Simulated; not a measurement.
# How strongly the parts of twisted 1T-MgBr2 bilayer, 21.79° (42 atoms) bind, part 2 of 3

How much energy holds the two parts of twisted 1T-MgBr2 bilayer, 21.79° (42 atoms) together, how does it fall off with distance, and how much does it hang on the functional?

Kohn-Sham DFT, revPBE+D3(BJ), PAW (set soft_2), plane waves.

So far. Step 2 (Single point at the start): The r.m.s. force at the start is 0.11 eV/Å. Step 3 (Relaxation): The relaxation converged after 4 steps, 0.332 eV below its start, with a largest force component of 0.037 eV/Å.

### Step 4. Single point at the relaxed geometry

The electronic structure is read at the final geometry, in a run of its own.

input.yaml

```yaml
crystal:
  lattice:
    - [10.1068, 0.0, 0.0]
    - [-5.0534, 8.75275, 0.0]
    - [0.0, 0.0, 21.12]
  atoms:
    - { symbol: Mg, position: [0.99916, 0.99826, 0.34861] }
    - { symbol: Br, position: [0.19164, 0.23612, 0.41851] }
    - { symbol: Br, position: [0.23805, 0.0461, 0.27605] }
    - { symbol: Mg, position: [0.14236, 0.42754, 0.34776] }
    - { symbol: Br, position: [0.3308, 0.6647, 0.41951] }
    - { symbol: Br, position: [0.38058, 0.47618, 0.27539] }
    [... 30 atom lines left out ...]
    - { symbol: Mg, position: [0.12864, 0.06771, 0.65178] }
    - { symbol: Br, position: [0.36631, 0.25692, 0.72442] }
    - { symbol: Br, position: [0.31731, 0.01936, 0.57974] }
    - { symbol: Mg, position: [0.27191, 0.78181, 0.6512] }
    - { symbol: Br, position: [0.51007, 0.97211, 0.72345] }
    - { symbol: Br, position: [0.46513, 0.73486, 0.58047] }
kpoints:
  mp_grid: { grid: [3, 3, 1] }
hamiltonian:
  xc: revpbe
  dispersion: d3bj
scf:
  occupations: { method: fixed }
output:
  forces: true
  populations: true
  dos:
    method: { smearing: { sigma: 0.15 } }
    de: 0.1
    projected:
      site_lists:
        Br: [Br]
        Mg: [Mg]
        layer_1: [0, 1, 2, 3, 4, 5, 6, 7, 8, 9, 10, 11, 12, 13, 14, 15, 16, 17, 18, 19, 20]
        layer_2: [21, 22, 23, 24, 25, 26, 27, 28, 29, 30, 31, 32, 33, 34, 35, 36, 37, 38, 39, 40, 41]
  eigenvalues: true
  write_density: true
  write_potential: true
  volumetric_format: npy
  elf: true
```

The run is started by

```
dft run input.yaml --threads 4 --pin off --max-ram 15872MiB --backend cpu --events-out ev --progress --plain --runs-dir out
```

Numbers of over 12 decimals in the logs are rounded to 6 here.

Output:

```text
[...]
Crystal: 42 atoms, lattice volume = 1868.324 Å³
Basis set: ecut = 420 eV, 36491 PW (Γ), exchange–correlation on 144×144×288 points (8 copies of the dense FFT grid, shifted against one another)
Bands: 210, of which v1, the nominal top of the filled ones, is band 168 counted from 1 (167 counted from 0)
Symmetry: 1 space group operations
[...]
k-points: 5 of 9 (time reversal used)
[...]
SCF iter   1: F=—  HF=-105097.802189 eV  |F-HF|=—  |Δ(HF+E_count)|=         —  Δρ=1.36e-3  dr2=2.71e-2  ethr=1.77e-3  ⟨swp⟩=6.0  Hψ=4200  notcnv=0  defer=187
[...]
SCF iter   7: F=-105097.802065 eV  HF=-105097.802065 eV  |F-HF|=5.86e-9  |Δ(HF+E_count)|=   2.76e-8  Δρ=6.48e-7  dr2=7.98e-9  ethr=2.98e-11  ⟨swp⟩=30.2  Hψ=11948  notcnv=0
SCF 1 converged in 7 iterations: F = -105097.802065 eV  dr2 = 7.98e-9
[...]
WARN: The output density's exchange-correlation potential varies sharply where the density is thin. Do not read a vacuum level from v_tot or v_xc, or from such a field of the output density. On a cell that repeats whose density bears no net charge and no dipole along the vacuum's axis use v_es (v_loc + v_h of the components); [...]
SCF converged after 7 iterations
Free energy (F): -105097.802065 eV
[...]
Internal energy: -105097.802065 eV  (E = F + TS)
E sigma→0 (E₀):  -105097.802065 eV
Fermi energy:    -1.341977 eV
[...]
--- Forces (eV/Å), atoms counted from 1 ---
  atom   1  Mg    -0.00152856    -0.00225822     0.00825751
  atom   2  Br     0.00018870     0.00353079     0.00200818
  atom   3  Br    -0.00231509     0.00044296    -0.01368832
  atom   4  Mg    -0.00475341     0.00185809     0.00124577
  atom   5  Br    -0.00232939    -0.00354169    -0.00703275
  atom   6  Br     0.00037075     0.00113214    -0.01938356
  atom   7  Mg     0.00193918    -0.00032901     0.00848241
  atom   8  Br     0.00296921     0.00010920    -0.01923505
  atom   9  Br     0.00181913    -0.00158507    -0.01719117
  atom  10  Mg     0.00246603    -0.00095272    -0.00795114
  atom  11  Br     0.00251257    -0.00106025     0.00872321
  atom  12  Br    -0.00308804    -0.00457301    -0.01778246
  atom  13  Mg     0.00661078     0.00514785    -0.00042326
  atom  14  Br    -0.00360493     0.00365135    -0.03440421
[...]
atom  41  Br     0.00014363     0.00226944     0.01649758
  atom  42  Br    -0.00148626     0.00263810     0.01050886
  max |Σ_I F_I| component: 6.88e-7 eV/Å
--- Band table (eV; the first three rows and the last of 5) ---
[...]
--- Löwdin populations: 42 sites ---
  site symbol       q [e]
     0     Mg      8.5828
     1     Br      7.6170
     2     Br      7.6183
[...]
41     Br      7.6174
  spilling = 0.007584 (of n_electrons = 336.000000)
```

Run time: 2.3 min. Hardware: 4 threads of Arm Neoverse V1, shared host; peak memory 6.8 GiB; 8.9 min of CPU time.

The program notes that the exchange-correlation potential is rough where the density is thin.

The run gave:

```
free energy                                      : -105097.8021 eV
free energy per atom                             : -2502.3286 eV/atom
SCF cycles                                       : 7
r.m.s. force component                           : 0.00938 eV/Å
longest force                                    : 0.03679 eV/Å
Fermi energy                                     : -1.342 eV
gap (highest filled to lowest empty level) : 4.86 eV
potential in mid-vacuum, over the Fermi level    : 7.266 eV
potential 4.5 Å over the upper face              : 7.266 eV
potential 4.5 Å under the lower face             : 7.266 eV
spilling of the projection                       : 0.007584
```

Löwdin charges by element (they lack the spilled electrons, 0.061 e an atom on average):

| element | coordination | atoms | mean charge (e) | spread | least | most |
| --- | --- | --- | --- | --- | --- | --- |
| Br | all | 28 | -0.618 | 8.0e-4 | -0.620 | -0.617 |
| Mg | all | 14 | 1.42 | 3.0e-4 | 1.42 | 1.42 |

By region:

| region | atoms | mean length of the force (eV/Å) |
| --- | --- | --- |
| layer 1 | 21 | 0.014 |
| layer 2 | 21 | 0.013 |

States in the cell by windows of 1 eV, zero at the Fermi level; the larger projections on atomic orbitals stand beside the total:

| from (eV) | to (eV) | total | Br p | layer 1 | layer 2 | Br s |
| --- | --- | --- | --- | --- | --- | --- |
| -18 | -14 | 0.0 | 0.0 | 0.0 | 0.0 | 0.0 |
| -14 | -13 | 32.4 | 0.2 | 16.2 | 16.2 | 29.6 |
| -13 | -12 | 23.6 | 0.1 | 11.8 | 11.8 | 23.3 |
| -12 | -4 | 0.0 | 0.0 | 0.0 | 0.0 | 0.0 |
| -4 | -3 | 13.4 | 10.6 | 6.7 | 6.7 | 0.3 |
| -3 | -2 | 37.4 | 33.3 | 18.4 | 18.4 | 0.8 |
| -2 | -1 | 44.9 | 43.6 | 22.0 | 22.0 | 0.1 |
| -1 | 0 | 71.2 | 70.2 | 35.2 | 35.2 | 0.1 |
| 0 | 1 | 1.1 | 1.1 | 0.5 | 0.5 | 0.0 |
| 1 | 4 | 0.0 | 0.0 | 0.0 | 0.0 | 0.0 |
| 4 | 5 | 0.2 | 0.0 | 0.1 | 0.1 | 0.0 |

With fixed occupations the program's Fermi level is the highest filled level; weight inside the gap is the broadening of levels at its edges.

The stored curve holds about 224 of the 336 electrons; the rest, give or take the few that broadening carries across the Fermi level, lie in deeper levels below its range.

The levels nearest the highest filled one (over half full), pooled over k-points and spins:

| level less the highest filled one (eV) | occupation |
| --- | --- |
| -0.0622 | 2 |
| -0.0617 | 2 |
| -0.0087 | 2 |
| -0.0084 | 2 |
| -7.0e-4 | 2 |
| 0 | 2 |
| 4.86 | 0 |
| 5.37 | 0 |
| 5.45 | 0 |
| 5.45 | 0 |
| 5.45 | 0 |
| 5.68 | 0 |

Planar average of the electrostatic potential energy along the normal, with the Fermi level as zero, after a running mean with a triangular window 4 Å wide at its base:

| height (Å) | potential energy (eV) |
| --- | --- |
| 0.0 | 7.27 |
| 0.6 | 7.27 |
| 1.2 | 7.27 |
| 1.8 | 7.26 |
| 2.3 | 7.26 |
| 2.9 | 7.20 |
| 3.7 | 6.60 |
| 4.3 | 4.99 |
| 4.8 | 2.52 |
| 5.4 | -0.34 |
| 6.0 | -2.51 |
| 6.6 | -3.28 |
| 7.2 | -3.68 |
| 7.8 | -3.56 |
| 8.4 | -3.11 |
| 8.9 | -1.83 |
| 9.5 | 0.72 |
| 10.1 | 2.85 |
| 10.9 | 3.15 |
| 11.4 | 1.37 |
| 12.0 | -1.27 |
| 12.6 | -2.93 |
| 13.2 | -3.46 |
| 13.8 | -3.71 |
| 14.4 | -3.39 |
| 15.0 | -2.80 |
| 15.5 | -1.01 |
| 16.1 | 1.83 |
| 16.7 | 4.43 |
| 17.3 | 6.31 |
| 18.0 | 7.16 |
| 18.6 | 7.25 |
| 19.2 | 7.26 |
| 19.8 | 7.27 |
| 20.4 | 7.27 |
| 21.0 | 7.27 |

ELF in the ca plane at fractional y = 0.019, with atoms of Mg and Br within 0.2 Å of it. It is the smooth field of the valence electrons, not physical close to the nuclei.

Ten even steps from '0' (0.00) to '9' (0.89), each cell a mean:
```
00110244101100002578874114788875310000000000
12231010146542001467763126899987520000000000
23443103789986200245542127999998521000000000
23432115899998510001110027999987420000000000
12221016898899610000110002788875210000000000
00000026999999610134530000244321000000000000
01111014899997300367862000010000000000000000
45665101477763001478874101344321000000000000
78998400011100001467763115889876310000000000
89999610111110000234431137999998631000000000
89998511366653100001100148964799742000000000
67876313789997400000000158964899741000000000
34442115899999510133431137999998631000000000
00000026999999401588885214788875310000000000
11221015899997204898898511234321000000000000
67876312688874017981169720000000000000000000
99999731133320028970059730000000000000000000
97369841000000027997699620000000000000000000
94028851000000004799997410111000000000000000
98579841000000001356652000122100000000000000
99999620000000000001101342022100000000000000
57775100000000000001101443011000000000000000
11220243100000000134530121011000000000000000
00000434200000001467773001355421000000000000
```
Columns run along c (16.0 Å, from fractional 0.24 to 1.00 of the cell), rows up along a (10.1 Å). Atoms in or near the plane, at fractional coordinates: Mg at (0.35, 0.00), Br at (0.58, 0.32).

Electrostatic potential energy in the ca plane at fractional y = 0.019, with atoms of Mg and Br within 0.2 Å of it. With pseudopotentials it is smooth inside the atoms' cores, unlike the true potential.

Ten even steps from '0' (-46 eV) to '9' (6 eV), each cell a mean:
```
99987301589999999999999999988999999999999999
99998767889999999999999999877899999999999999
99999888888899999999999999865789999999999999
99999999863479999999999888877899999999999999
99999999830048999999998778888999999999999999
99999999851168999999988767899999999999999999
99999888887789999999988777899999999999999999
99999888899999999999988888899999999999999999
99888888899999999999999999888899999999999999
98888888999999999999999998732589999999999999
98888999999999999999999998400069999999999999
99999999987789999999999998400069999999999999
99999999863379999999999999743589999999999999
99999999851268999998889999988899999999999999
99999999875689999862258999999999999999999999
99999999998899999710006999999999999999999999
86458999999999999600005999999999999999999999
50004899999999999840037999999999999999999999
30002899999999999987788888999999999999999999
61015899999999999999988767899999999999999999
87668888999999999999986215789999999999999999
99988767889999999999985103789999999999999999
99987412689999999999987546899999999999999999
99986100479999999999988878899999999999999999
```
Columns run along c (16.0 Å, from fractional 0.24 to 1.00 of the cell; values clipped at the 3rd and 97th percentile), rows up along a (10.1 Å). Atoms in or near the plane, at fractional coordinates: Mg at (0.35, 0.00), Br at (0.58, 0.32).

The highest filled and lowest empty levels differ by 4.86 eV (on the run's k-points); a semilocal functional tends to put such gaps too low. Mean Löwdin charges: Br -0.62, Mg +1.42 e (they miss 0.76 % of the electrons, so they add up to more than the cell's charge). The potential stands 7.27 eV above the highest filled level over the upper face and 7.27 eV under the lower one, a reading of the ionisation potential at this level.

### Step 5. The lower part alone

The lower part (layer 1) is solved alone, atoms held, in the same cell.

input.yaml

```yaml
crystal:
  lattice:
    - [10.1068, 0.0, 0.0]
    - [-5.0534, 8.75275, 0.0]
    - [0.0, 0.0, 21.12]
  atoms:
    - { symbol: Mg, position: [0.99916, 0.99826, 0.34861] }
    - { symbol: Br, position: [0.19164, 0.23612, 0.41851] }
    - { symbol: Br, position: [0.23805, 0.0461, 0.27605] }
    - { symbol: Mg, position: [0.14236, 0.42754, 0.34776] }
    - { symbol: Br, position: [0.3308, 0.6647, 0.41951] }
    - { symbol: Br, position: [0.38058, 0.47618, 0.27539] }
    [... 9 atom lines left out ...]
    - { symbol: Mg, position: [0.71522, 0.14317, 0.34901] }
    - { symbol: Br, position: [0.90565, 0.3809, 0.42091] }
    - { symbol: Br, position: [0.95159, 0.18923, 0.27647] }
    - { symbol: Mg, position: [0.85846, 0.57188, 0.34858] }
    - { symbol: Br, position: [0.04817, 0.80943, 0.42141] }
    - { symbol: Br, position: [0.09491, 0.61916, 0.27628] }
kpoints:
  mp_grid: { grid: [3, 3, 1] }
hamiltonian:
  xc: revpbe
  dispersion: d3bj
scf:
  occupations: { method: fermi_dirac, width: 0.05 }
output:
  forces: true
  eigenvalues: true
  write_density: true
  write_potential: true
  volumetric_format: npy
```

Output:

```text
[...]
Crystal: 21 atoms, lattice volume = 1868.324 Å³
Basis set: ecut = 420 eV, 36491 PW (Γ), exchange–correlation on 144×144×288 points (8 copies of the dense FFT grid, shifted against one another)
Bands: 105, of which v1, the nominal top of the filled ones, is band 84 counted from 1 (83 counted from 0)
Symmetry: 1 space group operations
[...]
k-points: 5 of 9 (time reversal used)
[...]
SCF iter   1: F=—  HF=-52548.205068 eV  |F-HF|=—  |Δ(HF+E_count)|=         —  Δρ=9.54e-4  dr2=2.51e-2  ethr=1.77e-3  ⟨swp⟩=12.4  Hψ=2993  notcnv=0  defer=8
[...]
SCF iter   7: F=-52548.224938 eV  HF=-52548.224938 eV  |F-HF|=2.16e-8  |Δ(HF+E_count)|=   9.95e-8  Δρ=8.92e-7  dr2=5.35e-8  ethr=5.95e-11  ⟨swp⟩=27.0  Hψ=5019  notcnv=0
SCF 1 converged in 7 iterations: F = -52548.224938 eV  dr2 = 5.35e-8
[...]
SCF converged after 7 iterations
Free energy (F): -52548.224938 eV
[...]
Internal energy: -52548.224938 eV  (E = F + TS)
E sigma→0 (E₀):  -52548.224938 eV
Fermi energy:    -1.769341 eV
[...]
--- Forces (eV/Å), atoms counted from 1 ---
  atom   1  Mg    -0.00508515    -0.00391908    -0.02152646
  atom   2  Br    -0.03922200     0.05308168     0.13380338
  atom   3  Br    -0.00559137     0.00346200    -0.02428469
  atom   4  Mg    -0.00349325    -0.00339719    -0.02636088
  atom   5  Br     0.05377723     0.03380553     0.07910452
  atom   6  Br     0.00180304     0.00143343    -0.03108883
  atom   7  Mg     0.00389811     0.00301855    -0.02045489
  atom   8  Br    -0.04778966    -0.02833327     0.04114171
  atom   9  Br     0.00273311     0.00031809    -0.03041325
  atom  10  Mg     0.00514118     0.00078664    -0.03320903
  atom  11  Br     0.02372107    -0.05882359     0.14756086
  atom  12  Br    -0.00333038    -0.00673286    -0.03016885
  atom  13  Mg     0.00176170     0.00765719    -0.02847400
  atom  14  Br     0.02372583     0.00158642    -0.01284941
[...]
atom  20  Br    -0.01217471    -0.00284168    -0.02003532
  atom  21  Br     0.00442041     0.00012027    -0.02116455
  max |Σ_I F_I| component: 7.29e-5 eV/Å
--- Band table (eV; the first three rows and the last of 5) ---
[...]
```

Elapsed: 47 s, on 4 threads; peak memory 3.8 GiB; 3.1 min of CPU time.

### Step 6. The upper part alone

The upper part (layer 2) is solved alone in the same way (parts and shifted cells take a small Fermi–Dirac smearing, in case cut bonds close the gap).

input.yaml, the sections that differ from step 5:

```yaml
crystal:
  lattice:
    - [10.1068, 0.0, 0.0]
    - [-5.0534, 8.75275, 0.0]
    - [0.0, 0.0, 21.12]
  atoms:
    - { symbol: Mg, position: [0.55676, 0.20873, 0.65191] }
    - { symbol: Br, position: [0.7961, 0.40076, 0.72366] }
    - { symbol: Br, position: [0.74739, 0.16263, 0.5787] }
    - { symbol: Mg, position: [0.41532, 0.49687, 0.65331] }
    - { symbol: Br, position: [0.65481, 0.68783, 0.72406] }
    - { symbol: Br, position: [0.60409, 0.44618, 0.58168] }
    [... 9 atom lines left out ...]
    - { symbol: Mg, position: [0.12864, 0.06771, 0.65178] }
    - { symbol: Br, position: [0.36631, 0.25692, 0.72442] }
    - { symbol: Br, position: [0.31731, 0.01936, 0.57974] }
    - { symbol: Mg, position: [0.27191, 0.78181, 0.6512] }
    - { symbol: Br, position: [0.51007, 0.97211, 0.72345] }
    - { symbol: Br, position: [0.46513, 0.73486, 0.58047] }
# kpoints, hamiltonian, scf, output: as in step 5
```

Output:

```text
[...]
Crystal: 21 atoms, lattice volume = 1868.324 Å³
Basis set: ecut = 420 eV, 36491 PW (Γ), exchange–correlation on 144×144×288 points (8 copies of the dense FFT grid, shifted against one another)
Bands: 105, of which v1, the nominal top of the filled ones, is band 84 counted from 1 (83 counted from 0)
Symmetry: 1 space group operations
[...]
k-points: 5 of 9 (time reversal used)
[...]
SCF iter   1: F=—  HF=-52548.213295 eV  |F-HF|=—  |Δ(HF+E_count)|=         —  Δρ=9.20e-4  dr2=2.01e-2  ethr=1.77e-3  ⟨swp⟩=13.6  Hψ=3076  notcnv=0  defer=7
[...]
SCF iter   7: F=—  HF=-52548.224910 eV  |F-HF|=—  |Δ(HF+E_count)|=   4.12e-8  Δρ=1.57e-6  dr2=1.75e-7  ethr=8.24e-10  ⟨swp⟩=2.0  Hψ=666  notcnv=0  defer=69
SCF iter   8: F=-52548.224910 eV  HF=-52548.224910 eV  |F-HF|=2.47e-9  |Δ(HF+E_count)|=   3.84e-8  Δρ=3.29e-7  dr2=1.98e-9  ethr=5.95e-11  ⟨swp⟩=26.8  Hψ=4898  notcnv=0
SCF 1 converged in 8 iterations: F = -52548.224910 eV  dr2 = 1.98e-9
[...]
SCF converged after 8 iterations
Free energy (F): -52548.224910 eV
[...]
Internal energy: -52548.224910 eV  (E = F + TS)
E sigma→0 (E₀):  -52548.224910 eV
Fermi energy:    -1.769371 eV
[...]
Σ components = -52548.224910   (vs F -52548.224910, Δ=0.00e0)
--- Forces (eV/Å), atoms counted from 1 ---
  atom   1  Mg     0.00567140    -0.00344987     0.02757720
  atom   2  Br    -0.00195047     0.00145251     0.02453109
  atom   3  Br     0.00904529     0.01215085     0.02629767
  atom   4  Mg     0.00150176     0.00130979     0.02927409
[...]
atom  21  Br    -0.05922118    -0.03396105    -0.07663351
  max |Σ_I F_I| component: 1.90e-6 eV/Å
--- Band table (eV; the first three rows and the last of 5) ---
[...]
```

It took 50 s on 4 threads; peak memory 3.8 GiB; 3.3 min of CPU time.

The whole (-105097.802 eV) less the lower (-52548.225 eV) and the upper part (-52548.225 eV) leaves -1.352 eV.

### Step 7. Upper part moved by +0.3 Å

Moving the upper part rigidly maps the well in which it sits.

input.yaml

```yaml
crystal:
  lattice:
    - [10.1068, 0.0, 0.0]
    - [-5.0534, 8.75275, 0.0]
    - [0.0, 0.0, 21.12]
  atoms:
    - { symbol: Mg, position: [0.99916, 0.99826, 0.34861] }
    - { symbol: Br, position: [0.19164, 0.23612, 0.41851] }
    - { symbol: Br, position: [0.23805, 0.0461, 0.27605] }
    - { symbol: Mg, position: [0.14236, 0.42754, 0.34776] }
    - { symbol: Br, position: [0.3308, 0.6647, 0.41951] }
    - { symbol: Br, position: [0.38058, 0.47618, 0.27539] }
    [... 30 atom lines left out ...]
    - { symbol: Mg, position: [0.12864, 0.06771, 0.66598] }
    - { symbol: Br, position: [0.36631, 0.25692, 0.73862] }
    - { symbol: Br, position: [0.31731, 0.01936, 0.59394] }
    - { symbol: Mg, position: [0.27191, 0.78181, 0.6654] }
    - { symbol: Br, position: [0.51007, 0.97211, 0.73765] }
    - { symbol: Br, position: [0.46513, 0.73486, 0.59467] }
kpoints:
  mp_grid: { grid: [3, 3, 1] }
hamiltonian:
  xc: revpbe
  dispersion: d3bj
scf:
  occupations: { method: fermi_dirac, width: 0.05 }
output:
  forces: true
  eigenvalues: true
```

Output:

```text
[...]
Crystal: 42 atoms, lattice volume = 1868.324 Å³
Basis set: ecut = 420 eV, 36491 PW (Γ), exchange–correlation on 144×144×288 points (8 copies of the dense FFT grid, shifted against one another)
Bands: 210, of which v1, the nominal top of the filled ones, is band 168 counted from 1 (167 counted from 0)
Symmetry: 1 space group operations
[...]
k-points: 5 of 9 (time reversal used)
[...]
SCF iter   1: F=—  HF=-105097.736201 eV  |F-HF|=—  |Δ(HF+E_count)|=         —  Δρ=1.40e-3  dr2=4.30e-2  ethr=1.77e-3  ⟨swp⟩=10.4  Hψ=5921  notcnv=0  defer=56
[...]
SCF iter   3: F=—  HF=-105097.751637 eV  |F-HF|=—  |Δ(HF+E_count)|=   6.32e-4  Δρ=3.18e-4  dr2=1.50e-3  ethr=2.11e-6  ⟨swp⟩=2.0  Hψ=1294  notcnv=0  defer=35
automatic band count: iteration 3 solves 194 bands in place of 210: the levels show a gap, and the empty bands left out lie too high to hold charge; the band table lists the bands solved (type scf.n_extra_bands for more)
SCF iter   4: F=—  HF=-105097.752498 eV  |F-HF|=—  |Δ(HF+E_count)|=   8.61e-4  Δρ=1.60e-4  dr2=3.21e-4  ethr=4.47e-7  ⟨swp⟩=2.0  Hψ=1263  notcnv=0  defer=35
[...]
SCF iter   8: F=-105097.752712 eV  HF=-105097.752712 eV  |F-HF|=5.46e-9  |Δ(HF+E_count)|=   2.74e-8  Δρ=4.37e-7  dr2=5.05e-9  ethr=2.98e-11  ⟨swp⟩=15.8  Hψ=4640  notcnv=0
SCF 1 converged in 8 iterations: F = -105097.752712 eV  dr2 = 5.05e-9
[...]
SCF converged after 8 iterations
Free energy (F): -105097.752712 eV
[...]
Internal energy: -105097.752712 eV  (E = F + TS)
E sigma→0 (E₀):  -105097.752712 eV
Fermi energy:    1.137710 eV
[...]
Σ components = -105097.752712   (vs F -105097.752712, Δ=0.00e0)
--- Forces (eV/Å), atoms counted from 1 ---
  atom   1  Mg    -0.00368054    -0.00332099     0.00623697
  atom   2  Br    -0.02433561     0.03382042     0.13118084
  atom   3  Br    -0.00421991     0.00215185    -0.01546260
  atom   4  Mg    -0.00423473    -0.00107643     0.00003028
[...]
atom  42  Br    -0.03662826    -0.01927225    -0.09175665
  max |Σ_I F_I| component: 1.40e-6 eV/Å
--- Band table (eV; the first three rows and the last of 5) ---
[...]
```

The job ended after 82 s (4 threads; peak memory 6.3 GiB; 5.4 min of CPU time).

Upper part moved by +0.3 Å: the energy stands 0.0494 eV above that of the reference.

### Step 8. Upper part moved by -0.3 Å

Another point of the curve.

Input and log are left out; they have the form of those shown for this kind of step.

Run time: 81 s. Hardware: 4 threads of Arm Neoverse V1, shared host; peak memory 6.3 GiB; 5.3 min of CPU time.

Upper part moved by -0.3 Å: the energy stands 0.261 eV above that of the reference.

[end of part 2 of 3]

[Logs are printed without paths, hosts, clocks, repeated set-up lines and the standing remarks that a program may print on its own settings, such as how far it seeks lower states.]

[Hosts, paths, dates, database ids (printed as entryN), source tags and the programs' standing remarks are cut or masked in the printed files.]
